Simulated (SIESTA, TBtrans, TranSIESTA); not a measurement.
# Green-function transport: Zr chain with one C atom in line (relaxed at zero bias, lead layers held), part 2 of 5

Wanted: T(E) and the current-voltage curve of Zr chain with one C atom in line (relaxed at zero bias, lead layers held). The current runs along the third cell vector; the first and last atoms are layers of the leads.

SIESTA 5.4.2, TranSIESTA 5.4.2 and TBtrans 5.4.2; LDA, numerical atomic orbitals (DZP), PseudoDojo norm-conserving files converted to PSML; Green functions with half-infinite leads (the session's first sound run).

So far. Step 2 (Relaxation with the leads held): The path lists 5 of the run's 6 geometries; the energy of the last one is missing from the table. From the first geometry to the last the energy changes by -0.424 eV. Step 3 (Bulk run of the lead): SIESTA lists orbital radii in bohr. The longest on the lead's atoms, 7.83 bohr, is 4.14 Å, so two such orbitals overlap up to 8.28 Å; the nearest atoms of layers two apart are 10.40 Å apart.

## Step 4: The junction at zero bias

This step: LDA, numerical atomic orbitals (DZP), PseudoDojo norm-conserving files converted to PSML; open system by non-equilibrium Green functions (TranSIESTA 5.4.2).

System of this step: Zr chain with one C atom in line as built, then relaxed. The cell holds 11 atoms: 10 Zr and 1 C. Cell: a = 9.000 Å, b = 9.000 Å, c = 27.060 Å, α = 90.0°, β = 90.0°, γ = 90.0°. Regions: left electrode layer, 3 atoms (3 Zr); scattering region, 5 atoms (4 Zr and 1 C); right electrode layer, 3 atoms (3 Zr). Vacuum lies along a and b. The structure's axis is c.

The scattering region is made self-consistent with the leads attached; the density comes from a contour in the complex plane, and the charge is free to flow in or out.

File DEV.fdf:

```
SystemLabel DEV
NumberOfAtoms 11
NumberOfSpecies 2
%block ChemicalSpeciesLabel
  1 40 Zr
  2 6 C
%endblock ChemicalSpeciesLabel
LatticeConstant 1.0 Ang
%block LatticeVectors
  9.000000 0.000000 0.000000
  0.000000 9.000000 0.000000
  0.000000 0.000000 27.060400
%endblock LatticeVectors
AtomicCoordinatesFormat Ang
%block AtomicCoordinatesAndAtomicSpecies
  4.500000 4.500000 1.300000 1
  4.500000 4.500000 3.900000 1
  4.500000 4.500000 6.500000 1
  4.500000 4.500000 9.063041 1
  4.500000 4.500000 11.571555 1
  4.500000 4.500000 13.530178 2
  4.500000 4.500000 15.488789 1
  4.500000 4.500000 17.997366 1
  4.500000 4.500000 20.560400 1
  4.500000 4.500000 23.160400 1
  4.500000 4.500000 25.760400 1
%endblock AtomicCoordinatesAndAtomicSpecies
XC.Functional LDA
XC.Authors PW92
PAO.BasisSize DZP
PAO.EnergyShift 0.01 Ry
PAO.SplitNorm 0.15
Mesh.Cutoff 300 Ry
ElectronicTemperature 300 K
Spin non-polarized
MaxSCFIterations 200
SCF.MustConverge true
SCF.DM.Tolerance 0.002
SCF.H.Tolerance 0.03 eV
TS.SCF.DM.Tolerance 0.0001
TS.SCF.H.Tolerance 2.205e-04 Ry
SCF.Mixer.Method Pulay
SCF.Mixer.Weight 0.1
SCF.Mixer.History 10
WriteMullikenPop 1
%block kgrid.MonkhorstPack
  1 0 0 0.0
  0 1 0 0.0
  0 0 6 0.0
%endblock kgrid.MonkhorstPack
%block TS.Elecs
  Left
  Right
%endblock TS.Elecs
%block TS.Elec.Left
  HS ELEC.TSHS
  DM-init bulk
  chemical-potential Left
  semi-inf-direction -A3
  electrode-position 1
  bulk true
  Eta 0.0001 eV
  Out-of-core true
  tbt.Out-of-core false
%endblock TS.Elec.Left
%block TS.Elec.Right
  HS ELEC.TSHS
  DM-init bulk
  chemical-potential Right
  semi-inf-direction +A3
  electrode-position end -1
  bulk true
  Eta 0.0001 eV
  Out-of-core true
  tbt.Out-of-core false
%endblock TS.Elec.Right
%block TS.ChemPots
  Left
  Right
%endblock TS.ChemPots
%block TS.ChemPot.Left
  mu V/2
  contour.eq
    begin
      C-Left
      T-Left
    end
%endblock TS.ChemPot.Left
%block TS.Contour.C-Left
  part circle
  from -70.0 eV + V/2 to -10 kT + V/2
  points 40
  method g-legendre
%endblock TS.Contour.C-Left
%block TS.Contour.T-Left
  part tail
  from prev to inf
  points 10
  method g-fermi
%endblock TS.Contour.T-Left
%block TS.ChemPot.Right
  mu -V/2
  contour.eq
    begin
      C-Right
      T-Right
    end
%endblock TS.ChemPot.Right
%block TS.Contour.C-Right
  part circle
  from -70.0 eV - V/2 to -10 kT - V/2
  points 40
  method g-legendre
%endblock TS.Contour.C-Right
%block TS.Contour.T-Right
  part tail
  from prev to inf
  points 10
  method g-fermi
%endblock TS.Contour.T-Right
TS.Elecs.Neglect.Principal true
TS.Contours.Eq.Pole 2.5 eV
%block TS.Contours.nEq
  neq
%endblock TS.Contours.nEq
%block TS.Contour.nEq.neq
  part line
  from -|V|/2 - 5 kT to |V|/2 + 5 kT
  delta 0.02 eV
  method mid-rule
%endblock TS.Contour.nEq.neq
SaveElectrostaticPotential true
DM.UseSaveDM true
SolutionMethod transiesta
TS.Voltage 0 eV
TS.SCF.dQ.Converge false
TS.Contours.nEq.Eta 0.005 eV
```

On the command line:

```bash
OMP_NUM_THREADS=1 mpirun -n 4 siesta DEV.fdf > main.scf0.out
```

Output:

```text
[set-up: chosen lines alone; mixer, timer, moment and ruler lines and repeats of a warning are left out throughout]
                           *  WELCOME TO SIESTA  *
reinit: Reading from file DEV.fdf
reinit: System Label: DEV
Semicore shell(s) with  8 electrons included in the valence for Zr
# WARNING: This information might be incomplete!
siesta: System type = chain
initatomlists: Number of atoms, orbitals, and projectors:     11   203   188
redata: Spin configuration                          = none
redata: Mesh Cutoff                                 =   300.0000 Ry
redata: Max. number of SCF Iter                     =      200
Total number of electrons:   124.000000
siesta: k-grid: Number of k-points = 4
ts: Voltage                                         =    0.0000 Volts
ts: Electronic temperature                          =  300.000000 K
ts: Solution method                                 =    BTD
ts:           >> Electrodes <<
ts: >> Left
ts:   Semi-infinite direction for electrode         = negative wrt. E3
ts:   Chemical shift                                =    0.000000 eV
ts:   Electronic temperature                        =  300.000000 K
ts:   Bulk H, S in electrode region                 =    T
ts: >> Right
ts:   Semi-infinite direction for electrode         = positive wrt. E3
ts:   Chemical shift                                =    0.000000 eV
ts:   Electronic temperature                        =  300.000000 K
ts:   Bulk H, S in electrode region                 =    T
ts:            >> Residual contour <<
ts:    Number of poles                              =   16
ts:          >> Equilibrium contour <<
 Left principal cell is perfect!
 Right principal cell is perfect!
Attempting to read DM, EDM from TSDE file... Failed...
Attempting to read DM from file... Failed...
transiesta: Initialization run using siesta
InitMesh: MESH = 96 x 96 x 288 = 2654208
InitMesh: Mesh cutoff (required, used) =   300.000   313.053 Ry
[...]
iscf     Eharris(eV)        E_KS(eV)     FreeEng(eV)     dDmax    Ef(eV) dHmax(eV)
   scf:    1   -13813.733417   -13882.003260   -13882.038107  1.178386 -3.578586 29.379712
   scf:    2   -13877.347038   -13888.710363   -13888.748598  0.284591 -3.189096 14.435839
   scf:    3   -13890.326466   -13895.731857   -13895.773739  0.281606 -3.438183 14.263538
   scf:    4   -13901.037540   -13899.940629   -13899.980973  0.184718 -3.254376  1.308816
   scf:    5   -13900.315483   -13900.140174   -13900.178634  0.046713 -3.223100  1.339069
   scf:    6   -13900.427655   -13900.460599   -13900.538447  0.060977 -3.132367  2.584774
   scf:    7   -13899.457729   -13900.386639   -13900.482261  0.053360 -3.185430  3.444503
   scf:    8   -13900.236903   -13900.646013   -13900.758537  0.073695 -3.176904  1.914521
   scf:    9   -13900.560902   -13900.656673   -13900.772976  0.024397 -3.178886  1.943685
   scf:   10   -13894.327063   -13898.878160   -13899.019058  0.099142 -3.265358  6.076549
   scf:   11   -13899.608335   -13900.650701   -13900.777161  0.098987 -3.215768  1.695038
   scf:   12   -13900.582330   -13900.630217   -13900.763263  0.021640 -3.224611  1.688092
   scf:   13   -13900.518265   -13900.721762   -13900.863475  0.034744 -3.240877  0.878950
   scf:   14   -13900.760419   -13900.750613   -13900.892180  0.011626 -3.234770  0.331229
   scf:   15   -13900.747406   -13900.756172   -13900.895228  0.009078 -3.225561  0.337253
   scf:   16   -13900.755134   -13900.761722   -13900.898052  0.012239 -3.226447  0.234180
   scf:   17   -13900.763769   -13900.762816   -13900.898733  0.002833 -3.221701  0.195853
   scf:   18   -13900.763748   -13900.764301   -13900.900346  0.003363 -3.218920  0.029938
   scf:   19   -13900.764533   -13900.764441   -13900.900382  0.000752 -3.218384  0.013463
SCF Convergence by DM+H criterion
max |DM_out - DM_in|         :     0.0007522672
max |H_out - H_in|      (eV) :     0.0134631576
SCF cycle converged after 19 iterations
[...]
*  WELCOME TO TRANSIESTA  *
[...]
transiesta: Initializing bulk DM in electrodes.
[...]
transiesta: Charge distribution, target =    124.00000
Total charge                  [Q]  :    123.94926
Device                        [D]  :     51.11388
Left                          [E1] :    35.00227
Left                 / device [C1] :     0.91652
Right                         [E2] :    35.00227
Right                / device [C2] :     0.91659
Other                         [O]  :      0.99773
Excess charge                [dQ]  : -5.07450E-02
ts-q:         D        E1        C1        E2        C2         dQ
ts-q:    51.303    35.002     0.935    35.002     0.925  0.165E+00
[...]
iscf     Eharris(eV)        E_KS(eV)     FreeEng(eV)     dDmax    Ef(eV) dHmax(eV)
ts-scf:    1   -17125.693624   -17123.676286   -17123.676286  0.154867 -3.218384  1.388084
ts-q:    50.894    35.002     0.814    35.002     0.850 -0.440E+00
ts-scf:    2   -17110.027269   -17117.423575   -17117.423575  0.082779 -3.218384  3.105267
ts-q:    51.382    35.002     0.885    35.002     0.882  0.152E+00
ts-scf:    3   -17124.436765   -17121.233426   -17121.233426  0.071300 -3.218384  1.400307
ts-q:    51.166    35.002     0.893    35.002     0.875 -0.640E-01
ts-scf:    4   -17120.321792   -17120.843567   -17120.843567  0.030940 -3.218384  0.746306
ts-q:    51.191    35.002     0.888    35.002     0.890 -0.295E-01
ts-scf:    5   -17121.422645   -17121.140647   -17121.140647  0.015096 -3.218384  0.291092
ts-q:    51.209    35.002     0.907    35.002     0.905  0.226E-01
ts-scf:    6   -17122.720328   -17121.932606   -17121.932606  0.013854 -3.218384  0.263240
ts-q:    51.162    35.002     0.909    35.002     0.909 -0.180E-01
ts-scf:    7   -17122.096180   -17122.019939   -17122.019939  0.008996 -3.218384  0.172080
ts-q:    51.151    35.002     0.917    35.002     0.918 -0.121E-01
ts-scf:    8   -17122.846463   -17122.432944   -17122.432944  0.006645 -3.218384  0.182355
ts-q:    51.167    35.002     0.917    35.002     0.918  0.463E-02
ts-scf:    9   -17122.496417   -17122.463932   -17122.463932  0.002860 -3.218384  0.050284
ts-q:    51.184    35.002     0.920    35.002     0.919  0.247E-01
ts-scf:   10   -17122.609903   -17122.536654   -17122.536654  0.004313 -3.218384  0.158122
ts-q:    51.165    35.002     0.919    35.002     0.919  0.622E-02
ts-scf:   11   -17122.502692   -17122.521135   -17122.521135  0.003981 -3.218384  0.011729
ts-q:    51.165    35.002     0.919    35.002     0.919  0.565E-02
ts-scf:   12   -17122.494621   -17122.507913   -17122.507913  0.000147 -3.218384  0.013219
ts-q:    51.167    35.002     0.919    35.002     0.919  0.809E-02
ts-scf:   13   -17122.491218   -17122.499432   -17122.499432  0.000479 -3.218384  0.004571
ts-q:    51.166    35.002     0.919    35.002     0.919  0.750E-02
ts-scf:   14   -17122.496133   -17122.497816   -17122.497816  0.000086 -3.218384  0.000998
SCF Convergence by DM+H criterion
max |DM_out - DM_in|         :     0.0000858176
max |H_out - H_in|      (eV) :     0.0009981982
     Q(TS) - Q(dev)          :     0.0075049949
SCF cycle converged after 14 iterations
[...]
siesta: E_KS(eV) =           -13902.2017
[...]
Max    1.934912    constrained
[...]
Max    1.934912    constrained
[...]
transiesta: Charge distribution, target =    124.00000
Total charge                  [Q]  :    124.00750
Device                        [D]  :     51.16645
Left                          [E1] :    35.00227
Left                 / device [C1] :     0.91938
Right                         [E2] :    35.00227
Right                / device [C2] :     0.91940
Other                         [O]  :      0.99773
Excess charge                [dQ]  :  7.50499E-03
[...]
siesta: Final energy (eV):
siesta:  Band Struct. =   -3085.219716
siesta:       Kinetic =    4083.024232
siesta:       Hartree =    9293.226827
siesta:         Edftu =       0.000000
siesta:       Eso     =       0.000000
siesta:    Ext. field =       0.000000
siesta:         Exch. =   -2476.275573
siesta:         Corr. =    -274.805612
siesta:     Bulk bias =       0.000000
siesta:   Exch.-corr. =   -2751.081184
siesta:  Ion-electron =  -23461.461954
siesta:       Ion-ion =   -1065.909661
siesta:       Ekinion =       0.000000
siesta: D3 dispersion =       0.000000
siesta:         Total =  -13902.201740
ts:         E-dN  =       0.000000
ts:     Band Stru =   -1271.063369
ts:       Kinetic =    1704.228604
ts:      Ion-elec =  -24302.962402
ts:         Total =  -17122.497816
siesta:         Fermi =      -3.218384
siesta: Atomic forces (eV/Ang):
siesta:      1    0.000000    0.000000    0.002153
siesta:      2    0.000000   -0.000000    0.453095
siesta:      3   -0.000000   -0.000000    0.782858
siesta:      4   -0.000000   -0.000000   -1.934686
siesta:      5    0.000000   -0.000000    0.033821
siesta:      6   -0.000000   -0.000000    0.000088
siesta:      7   -0.000000   -0.000000   -0.033563
siesta:      8    0.000000   -0.000000    1.934912
siesta:      9    0.000000    0.000000   -0.783276
siesta:     10    0.000000    0.000000   -0.453135
siesta:     11   -0.000000    0.000000   -0.002159
siesta: ----------------------------------------
siesta:    Tot    0.000000   -0.000000    0.000107
[...]
WARNING: BASIS_ENTHALPY and BASIS_HARRIS_ENTHALPY files are deprecated. They will be removed in future releases.
[...]
Mulliken Atomic Populations:
Atom #   charge [q] valence [e]  Species
     1     0.000000   12.000000  Zr
     2    -0.004494   12.004494  Zr
     3     0.043667   11.956333  Zr
     4    -0.072528   12.072528  Zr
     5     0.174683   11.825317  Zr
     6    -0.290170    4.290170  C
     7     0.174679   11.825321  Zr
     8    -0.072506   12.072506  Zr
     9     0.043658   11.956342  Zr
    10    -0.004495   12.004495  Zr
    11     0.000000   12.000000  Zr
--------------------
 Total    -0.007505
[...]
dhscf: Vacuum level (max, mean) =    0.059741   -0.209779 eV
[...]
Job completed
Job completed
```

Elapsed: 18 s, on 4 MPI ranks of Arm Neoverse V1, shared host; peak memory 1.1 GiB.

This step gave:

| Quantity | Value |
| --- | --- |
| orbitals | 203 |
| excess charge of the open region | 0.0075 e |

The open region is not held to a fixed charge; it ends 0.0075 electron over neutrality, which is small.

## Step 5: T(E) at 0 V

This step: LDA, numerical atomic orbitals (DZP), PseudoDojo norm-conserving files converted to PSML; open system by non-equilibrium Green functions (TBtrans 5.4.2).

T(E) comes from the Green function of the saved Hamiltonian with both leads attached, energy by energy.

File TBT.fdf:

```
TS.Voltage 0 eV
%block TBT.k
  1 0 0 0.0
  0 1 0 0.0
  0 0 1 0.0
%endblock TBT.k
%block TBT.Contour.line
  from -2.0125 eV to 2.0125 eV
  delta 0.025 eV
  method mid-rule
%endblock TBT.Contour.line
TBT.T.Bulk true
TBT.DOS.Gf true
TBT.T.Eig 3
TBT.Elecs.Eta 0.0001 eV
TBT.DOS.A true
TBT.Current.Orb true
%include DEV.fdf
```

On the command line:

```bash
OMP_NUM_THREADS=1 mpirun -n 4 tbtrans TBT.fdf > main.tbt0.out
```

Output:

```text
[set-up: chosen lines alone; mixer, timer, moment and ruler lines and repeats of a warning are left out throughout]
                           *  WELCOME TO TBtrans  *
reinit: Reading from file TBT.fdf
reinit: System Label: DEV
tbt: Number of transport k-points = 1
tbt: Electronic temperature (reference)             =  300.0000 K
tbt: No applied bias
tbt:           >> Electrodes <<
tbt: >> Left
tbt:   Chemical shift                               =    0.000000 eV
tbt:   Electronic temperature                       =  300.000000 K
tbt:   Electrode self-energy imaginary Eta          =  0.1000E-03 eV
tbt: >> Right
tbt:   Chemical shift                               =    0.000000 eV
tbt:   Electronic temperature                       =  300.000000 K
tbt:   Electrode self-energy imaginary Eta          =  0.1000E-03 eV
ts:              >> TBtrans contour <<
 Left principal cell is perfect!
 Right principal cell is perfect!
Region (5): [A]-device
  [ 4 -- 8 ]
  [ 1 -- 3 ]
  [ 4 -- 5 ]
  [ 9 -- 11 ]
  [ 7 -- 8 ]
Region (2): [TRI] device region
tbt: [memory] sum of electrode and sparse: 899.863 kB
tbt: Estimated file size of DEV.TBT.nc: 4.322 MB
[...]
Currents (ensure entire Fermi function window):
Left -> Right, V [V] / I [A]:  0.00000     V /  0.00000     A
Left -> Right, V [V] / P [W]:  0.00000     V /  0.00000     W
```

The job ended after 1.6 s (4 MPI ranks; peak memory 0.2 GiB).

Numbers from this step:

| Quantity | Value |
| --- | --- |
| transmission at the Fermi level | 2.437 |
| open channels of the lead | 5.987 |
| conductance | 2.409 G₀ |
| thermopower | -1.767 μV/K |

One spin. Table of transmission by energy, zero at the Fermi level:

| energy (eV) | transmission |
| --- | --- |
| -2.000 | 0.405 |
| -1.900 | 0.421 |
| -1.800 | 0.429 |
| -1.700 | 0.424 |
| -1.600 | 0.399 |
| -1.500 | 1.46 |
| -1.400 | 1.86 |
| -1.300 | 1.87 |
| -1.200 | 1.84 |
| -1.100 | 2.05 |
| -1.000 | 2.24 |
| -0.900 | 2.31 |
| -0.800 | 2.35 |
| -0.700 | 2.38 |
| -0.600 | 2.39 |
| -0.500 | 2.39 |
| -0.400 | 2.39 |
| -0.300 | 2.39 |
| -0.200 | 2.38 |
| -0.100 | 2.36 |
| 0.000 | 2.44 |
| 0.025 | 2.46 |
| 0.100 | 2.41 |
| 0.200 | 2.36 |
| 0.300 | 2.32 |
| 0.400 | 2.28 |
| 0.500 | 2.23 |
| 0.600 | 2.17 |
| 0.700 | 2.10 |
| 0.800 | 2.02 |
| 0.900 | 1.94 |
| 1.000 | 1.85 |
| 1.100 | 1.77 |
| 1.200 | 1.70 |
| 1.300 | 0.912 |
| 1.400 | 0.911 |
| 1.500 | 0.913 |
| 1.600 | 0.921 |
| 1.700 | 0.959 |
| 1.800 | 0.867 |
| 1.900 | 0.857 |
| 2.000 | 0.837 |

Mulliken DOS an atom, one spin over height of the atomic layer and energy from the Fermi level.

Ten even steps from '_' (0.06 states/eV) to '@' (3.58 states/eV), each cell a mean:
```
..______..
--..__..--
##::__::##
==::__::==
**==__==**
--==__==--
::==__==::
..++__++..
::++__++::
==++__++==
@@**__**@@
....__....
....__....
....__....
....__....
::..__..::
--..__..--
--..__..--
--..__..--
..______..
__________
__________
```
Columns: height of the atomic layer (Å) from 9.06 to 18.0 (not evenly spaced); rows upwards: energy from the Fermi level (eV) from -2 to 2.

One spin. The open channels of the lead by energy, zero at the Fermi level:

| energy (eV) | open channels of the lead |
| --- | --- |
| -2.000 | 1.000 |
| -1.800 | 1.000 |
| -1.600 | 1.000 |
| -1.400 | 3.00 |
| -1.200 | 3.00 |
| -1.000 | 4.00 |
| -0.800 | 4.00 |
| -0.600 | 4.00 |
| -0.400 | 4.00 |
| -0.200 | 4.00 |
| 0.000 | 5.99 |
| 0.200 | 6.00 |
| 0.400 | 6.00 |
| 0.600 | 6.00 |
| 0.800 | 6.00 |
| 1.000 | 6.00 |
| 1.200 | 6.00 |
| 1.400 | 4.00 |
| 1.600 | 4.00 |
| 1.800 | 2.00 |
| 2.000 | 2.00 |

The density of states, device has structure finer than the step of the table below, so its rows give means over 0.2 eV, whole bins alone (the curve runs from -2 to 2 eV). Peaks (eV: height): -1.12: 4.69, 0.03: 15.2, 1.27: 10.3, 1.70: 12.7.

One spin; device region. Table of density of states, device by energy, zero at the Fermi level; means over each step:

```
energy (eV)  density of states, device (states/eV)
       -1.8                                  0.509
       -1.6                                   1.37
       -1.4                                   3.95
       -1.2                                   4.34
       -1.0                                   4.05
       -0.8                                   3.43
       -0.6                                   3.04
       -0.4                                   2.77
       -0.2                                   2.59
        0.0                                   8.83
        0.2                                   9.13
        0.4                                   6.50
        0.6                                   5.41
        0.8                                   5.29
        1.0                                   6.05
        1.2                                   7.99
        1.4                                   5.71
        1.6                                   8.79
        1.8                                   2.36
```

Eigenchannel transmission against energy, zero at the Fermi level:

```
energy (eV)  channel 1  channel 2  channel 3
     -2.000      0.405     1.0e-9     1.0e-9
     -1.900      0.421     1.1e-9     1.1e-9
     -1.800      0.429     1.9e-9     1.9e-9
     -1.700      0.424     6.4e-9     6.4e-9
     -1.600      0.399     7.9e-8     7.9e-8
     -1.500      0.557      0.557      0.342
     -1.400      0.808      0.808      0.243
     -1.300      0.876      0.876      0.122
     -1.200      0.901      0.901     0.0387
     -1.100      0.909      0.909      0.217
     -1.000      0.910      0.910      0.399
     -0.900      0.905      0.905      0.482
     -0.800      0.898      0.898      0.537
     -0.700      0.889      0.889      0.579
     -0.600      0.877      0.877      0.613
     -0.500      0.865      0.865      0.643
     -0.400      0.851      0.851      0.670
     -0.300      0.836      0.836      0.694
     -0.200      0.819      0.819      0.716
     -0.100      0.802      0.802      0.736
      0.000      0.783      0.783      0.754
      0.100      0.770      0.762      0.762
      0.200      0.785      0.740      0.740
      0.300      0.797      0.716      0.716
      0.400      0.808      0.689      0.689
      0.500      0.818      0.659      0.659
      0.600      0.826      0.627      0.627
      0.700      0.832      0.592      0.592
      0.800      0.837      0.553      0.553
      0.900      0.841      0.511      0.511
      1.000      0.844      0.468      0.468
      1.100      0.846      0.426      0.426
      1.200      0.847      0.394      0.394
      1.300      0.847     0.0319     0.0165
      1.400      0.846     0.0328     0.0164
      1.500      0.844     0.0338     0.0176
      1.600      0.841     0.0350     0.0226
      1.700      0.836     0.0432     0.0432
      1.800      0.829     0.0379    3.8e-10
      1.900      0.817     0.0395    1.6e-11
      2.000      0.796     0.0406    2.1e-12
```

The conductance is 2.41 G0. By hand: With G0 = 2e²/h = 77.48 µS, G = 2.41 × 77.48 µS = 187 µS, a resistance of 5.36 kΩ.

(Continued in part 3 of 5.)

[Logs are printed without paths, hosts, clocks, repeated set-up lines and the standing remarks that a program may print on its own settings, such as how far it seeks lower states.]

[Hosts, paths, dates, database ids (printed as entryN), source tags and the programs' standing remarks are cut or masked in the printed files.]

[The hand estimate by Mott's formula is printed only where it lies within 25 % of the full integral.]
